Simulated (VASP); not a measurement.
# Shear deformation potential of the X valleys in 3C-SiC, and valley splitting under [001] stress

Cubic silicon carbide has an indirect gap, with its lowest conduction valleys at the X points, one on each cube axis. Strain along [001] makes the z valley differ from the x and y valleys. Electrons then redistribute, and because each valley has different masses along and across its axis, the conductivity becomes anisotropic. An engineer who knows the process stress in a device needs, besides the elastic stiffness, one material constant to estimate the valley splitting, the shear deformation potential $\Xi_u$. We extract it from computed bands under biaxial strain, test it on uniaxial stress, and apply it to a tensile stress of 0.2 GPa at 400 K.

## From strain to splitting

To first order in strain, the energy of valley $i$ shifts by a linear form,

$$\Delta E_i=\sum_{jk}\Xi^{(i)}_{jk}\,\varepsilon_{jk}.$$

A quarter turn about the valley axis combined with inversion leaves an X valley in place. The tensor $\Xi^{(i)}$ must be unchanged by it, so it is diagonal with two equal transverse components. Calling these $\Xi_d$ and the axial component $\Xi_d+\Xi_u$, we obtain the form of Herring and Vogt,

$$\Delta E_i=\Xi_d\,\mathrm{Tr}\,\varepsilon+\Xi_u\,\hat a_i\cdot\varepsilon\cdot\hat a_i ,$$

where $\hat a_i$ is the unit vector along the valley axis.

Let the strain be $\varepsilon_n$ along a unit vector $\hat n$ and $\varepsilon_t$ in every direction across it. Then

$$\varepsilon=\varepsilon_t\,\mathbf 1+(\varepsilon_n-\varepsilon_t)\,\hat n\hat n,\qquad
\hat a_i\cdot\varepsilon\cdot\hat a_i=\varepsilon_t+(\varepsilon_n-\varepsilon_t)(\hat a_i\cdot\hat n)^2 .$$

For $\hat n=[001]$ the factor $(\hat a_i\cdot\hat n)^2$ is 1 for the z valley and 0 for x and y. The trace term is common to all valleys, and so is the valence top from which the energies are measured. Both drop out of the difference:

$$S\equiv E(z)-E(x)=\Xi_u\,\delta,\qquad \delta=\varepsilon_n-\varepsilon_t .$$

As a check, $\hat n=[111]$ gives $(\hat a_i\cdot\hat n)^2=1/3$ for every valley, and no splitting, as symmetry requires.

## Fitting the slope

Minimising $\sum(S-k\delta)^2$ with respect to $k$ gives

$$k=\frac{\sum\delta S}{\sum\delta^2}.$$

If the true response along the series is $S=\Xi_u\delta+c\,\delta^2$, this becomes

$$k=\Xi_u+c\,\frac{\sum\delta^3}{\sum\delta^2}.$$

With rows of both signs, $\sum\delta^3$ nearly vanishes and the second-order term nearly cancels. The cancellation would be exact if the values of $\delta$ came in exact opposite pairs.

## From stress to splitting

In a cubic crystal, Hooke's law gives $\sigma_{zz}-\sigma_{xx}=(C_{11}-C_{12})(\varepsilon_{zz}-\varepsilon_{xx})$. Under uniaxial stress $\sigma$ along [001] the sides are free, $\sigma_{xx}=0$, and therefore

$$\delta=\frac{\sigma}{C_{11}-C_{12}},\qquad \frac{\mathrm dS}{\mathrm d\sigma}=\Xi_u\frac{\mathrm d\delta}{\mathrm d\sigma}=\frac{\Xi_u}{C_{11}-C_{12}} .$$

A film under equal biaxial stress $\sigma$ in the (001) plane has $\sigma_{zz}=0$ instead, so its splitting has the same size and the opposite sign.

## From splitting to populations

For a parabolic valley with density-of-states mass $m$, Boltzmann statistics and chemical potential $\mu$, the electron density is

$$n_i=\frac{1}{2\pi^2}\left(\frac{2m}{\hbar^2}\right)^{3/2}\int_{E_i}^{\infty}\sqrt{E-E_i}\;e^{-(E-\mu)/k_BT}\,\mathrm dE .$$

With $u=(E-E_i)/k_BT$ and $\int_0^\infty\sqrt u\,e^{-u}\,\mathrm du=\sqrt\pi/2$,

$$n_i=2\left(\frac{mk_BT}{2\pi\hbar^2}\right)^{3/2}e^{(\mu-E_i)/k_BT}.$$

We take the same $m$ for all valleys, so the prefactor cancels in ratios. One z valley lies at $S$ above two others, and its share is

$$f=\frac{e^{-S/k_BT}}{e^{-S/k_BT}+2}.$$

The effective density of states, counted from the x and y valleys and divided by its unstrained value, is

$$\frac{N_c'}{N_c}=\frac{e^{-S/k_BT}+2}{3}.$$

## Worked example: the deformation potential

| quantity | symbol | value | unit | origin |
| --- | --- | --- | --- | --- |
| imposed strain along the axis [001] of the case to be predicted | $\varepsilon_{\rm ax}^*$ | −1 | % | imposed in the run |
| strain across the axis of the case to be predicted | $\varepsilon_{\rm tr}^*$ | 0.2690 | % | computed [1] |
| stress along the axis, tension positive | $\sigma^*$ | −3.23 | GPa | computed [1] |
| temperature | $T$ | 400 | K | chosen condition |
| process stress of the same kind, tension positive | $\sigma_c$ | 0.2 | GPa | chosen condition |

[1] Computed: VASP 6.6.1, plane waves and PAW, LDA, atoms relaxed at each strain.

Constants: $k_B$ = 8.6173×10⁻⁵ eV/K.

The bands were computed with the TB-mBJ potential on cells relaxed in LDA. Each valley energy is the minimum of a parabola through the three lowest of six points on the outer part of the line from Γ to X, or the value at X where the band falls all the way.

Biaxial (001) series: valley energies above the valence top at Γ; δ = ε⊥ − ε∥; S = E(z) − E(x) (computed: VASP 6.6.1, plane waves and PAW, TB-mBJ potential, no spin-orbit coupling, on cells and atoms relaxed with LDA; strains from the relaxation):

| ε∥ (%) | ε⊥ (%) | E(z) (eV) | E(x) (eV) | δ (%) | S (eV) | δ² | δ·S |
| --- | --- | --- | --- | --- | --- | --- | --- |
| −1.5 | 1.041 | 2.4147 | 2.1733 | 2.541 | 0.2414 | 6.457 | 0.6134 |
| −1.0 | 0.699 | 2.3877 | 2.2274 | 1.699 | 0.1603 | 2.887 | 0.2723 |
| −0.5 | 0.352 | 2.3608 | 2.2809 | 0.852 | 0.0799 | 0.726 | 0.0681 |
| 0.5 | −0.354 | 2.2440 | 2.3229 | −0.854 | −0.0789 | 0.729 | 0.0674 |
| 1.0 | −0.715 | 2.1550 | 2.3125 | −1.715 | −0.1575 | 2.941 | 0.2701 |
| 1.5 | −1.078 | 2.0683 | 2.3034 | −2.578 | −0.2351 | 6.646 | 0.6061 |
| sum |  |  |  |  |  | 20.386 | 1.8974 |

The series also includes a larger strain of each sign, left out of both the table and the fit, so the slope describes only the range shown. The two sums give it, and a factor of 100 converts from "per %" to "per unit strain":

$$k=\frac{1.8974}{20.386}=0.09307\ \text{eV per \%},\qquad \Xi_u=100\times0.09307=9.307\ \text{eV}.$$

Single rows show the curvature. At in-plane strains of −1.0 % and +1.0 % respectively,

$$\Xi_u^{(c)}=\frac{100\times0.1603}{1.699}=9.435\ \text{eV},\qquad
\Xi_u^{(t)}=\frac{100\times(-0.1575)}{-1.715}=9.184\ \text{eV}.$$

The fitted value lies almost midway between them.

## Prediction for uniaxial compression

With −1.0 % imposed along [001] and the computed transverse strain,

$$\delta^*=-1.000-0.2690=-1.269\ \%,$$

$$S^*=\frac{9.307\times(-1.269)}{100}=-0.1181\ \text{eV}.$$

Compression along z lowers the z valley below the other two.

## Electrons under the process stress

The conversion from stress to strain comes from two uniaxial runs on either side of rest.

Rows of the tested kind either side of rest (computed: VASP 6.6.1, plane waves and PAW, LDA, atoms relaxed at each strain):

| imposed strain (%) | δ (%) | σ (GPa, tension +) |
| --- | --- | --- |
| −1.0 | −1.269 | −3.222 |
| 1.0 | 1.254 | 3.345 |

These stresses are counted from the small residual stress of the unstrained cell, so the one at −1.0 % differs slightly from the entry in the data table. We use the pair above. With $\Xi_u$ in eV and $\delta$ in %, a factor of 10 gives meV:

$$\frac{\mathrm dS}{\mathrm d\sigma}=10\times9.307\times\frac{1.254-(-1.269)}{3.345-(-3.222)}
=10\times9.307\times\frac{2.523}{6.567}=35.8\ \text{meV/GPa}.$$

The chosen stress is less than a tenth of those in the table, so a linear response is a sound assumption. At 0.2 GPa tension and 400 K,

$$S_c=\frac{35.8\times0.2000}{1000}=0.00716\ \text{eV},\qquad
k_BT=8.6173\times10^{-5}\times400=0.03447\ \text{eV},$$

$$e^{-S_c/k_BT}=e^{-0.00716/0.03447}=0.8124,$$

$$f=\frac{0.8124}{0.8124+2}=0.289,\qquad \frac{N_c'}{N_c}=\frac{0.8124+2}{3}=0.937 .$$

The z valley keeps about 29 % of the electrons instead of a third, and the x and y valleys share the other 71 % equally.

| step | symbol | value | unit |
| --- | --- | --- | --- |
| slope of the splitting against δ | $k$ | 0.09307 | eV per % |
| shear deformation potential | $\Xi_u$ | 9.307 | eV |
| the same from the row at ε∥ = −1.0 % alone | $\Xi_u^{(c)}$ | 9.435 | eV |
| and from the row at ε∥ = 1.0 % alone | $\Xi_u^{(t)}$ | 9.184 | eV |
| shear measure of the case to be predicted, strain along the normal or axis less strain across it | $\delta^*$ | −1.269 | % |
| predicted splitting E(z) − E(x) | $S^*$ | −0.1181 | eV |
| splitting for each GPa of axial stress, near rest | $\mathrm dS/\mathrm d\sigma$ | 35.8 | meV/GPa |
| thermal energy | $k_BT$ | 0.03447 | eV |
| splitting under the chosen stress | $S_c$ | 0.00716 | eV |
| Boltzmann factor of the first set against the second | $e^{-S_c/k_BT}$ | 0.8124 | – |
| share of the electrons in the z set (a third without strain) | $f$ | 0.289 | – |
| effective density of states counted from the lower set, over the unstrained value | $N_c'/N_c$ | 0.937 | – |

## Comparison with the full calculation

| quantity | by hand | reference | unit | hand value less reference |
| --- | --- | --- | --- | --- |
| valley splitting E(z) − E(x), uniaxial stress along [001], imposed strain −1.0 % | −0.1181 | −0.1188 (a) | eV | +7.0×10⁻⁴ (+0.6 %) |

(a) Full calculation of the withheld case: VASP 6.6.1, plane waves and PAW, TB-mBJ potential, no spin-orbit coupling, on cells and atoms relaxed with LDA.

The reference is a separate band calculation for the uniaxially compressed cell, also with TB-mBJ on an LDA-relaxed cell. It tests the tensor form and the linear estimate at a single strain, not the potential.

The estimate is too small in magnitude by 0.6 %, more than rounding explains, and second-order strain is a likely cause. Since $S$ must vanish at $\delta=0$, where the crystal is cubic, the next terms have the form $\delta\,(a\,\mathrm{Tr}\,\varepsilon+b\,\delta)$. If the $b$ term dominated, the biaxial rows would imply a weaker splitting at negative $\delta$, contrary to the reference. The $a$ term has the right sign: in-plane compression and axial compression both reduce the volume, and both strengthen the splitting. Its size also fits. In the biaxial row at −1.0 % the volume falls by about 1.3 % and the apparent $\Xi_u$ rises by about 1.4 %. In the uniaxial case the volume falls by about 0.5 %, which suggests a rise of about 0.5 %. This argument rests on one uniaxial case and does not determine $a$ and $b$ separately. The uniaxial series has further strains of both signs, which are left out here, so whether the deviation follows the volume along that series remains untested.

## What limits the accuracy

The main doubt, in our judgement, lies in $\Xi_u$ itself, through the TB-mBJ bands. That potential is fitted to gaps, which does not guarantee the response of individual valleys to shear. Bands with the r2SCAN functional were also computed for the biaxial series but are left out here, so this document does not show how far $\Xi_u$ depends on the choice of potential, and we give no error bar for it. The splitting at fixed strain scales as $\Xi_u$, and at fixed stress as $\Xi_u/(C_{11}-C_{12})$, where the LDA stiffness adds an error of its own, also not tested here.

The populations are less sensitive. Differentiating $f$ gives

$$\frac{\mathrm df}{\mathrm dS}=-\frac{f(1-f)}{k_BT},$$

so a 10 % change in $\Xi_u$, taken as an example and not as a bound, moves the z share by only about 0.004 under the chosen stress. In a heavily doped, degenerate channel the Boltzmann formula fails: the Fermi level measured from the valley edge, rather than $k_BT$, then sets the energy scale for repopulation.

Measured cost of this study's runs, whether or not they are used above (VASP, SiC, 2 atoms, cutoff 600 eV), on shared hosts:

| run | level | k-mesh | hardware | runs | wall time |
| --- | --- | --- | --- | --- | --- |
| cell relaxation | LDA | 12×12×12 | 8 MPI ranks of Intel Xeon Platinum 8488C (Sapphire Rapids) | 4 | 3 to 9.4 s each |
| relaxation of atoms | LDA | 12×12×12 | 2 MPI ranks of Intel Xeon Platinum 8488C (Sapphire Rapids) | 40 | 5.6 to 28 s each |
| SCF and bands | TB-mBJ | 9×9×9 | 2 MPI ranks of Intel Xeon Platinum 8488C (Sapphire Rapids) | 18 | 12 to 50 s each |
| SCF and bands | r2SCAN | 9×9×9 | 2 MPI ranks of Intel Xeon Platinum 8488C (Sapphire Rapids) | 9 | 17 to 56 s each |
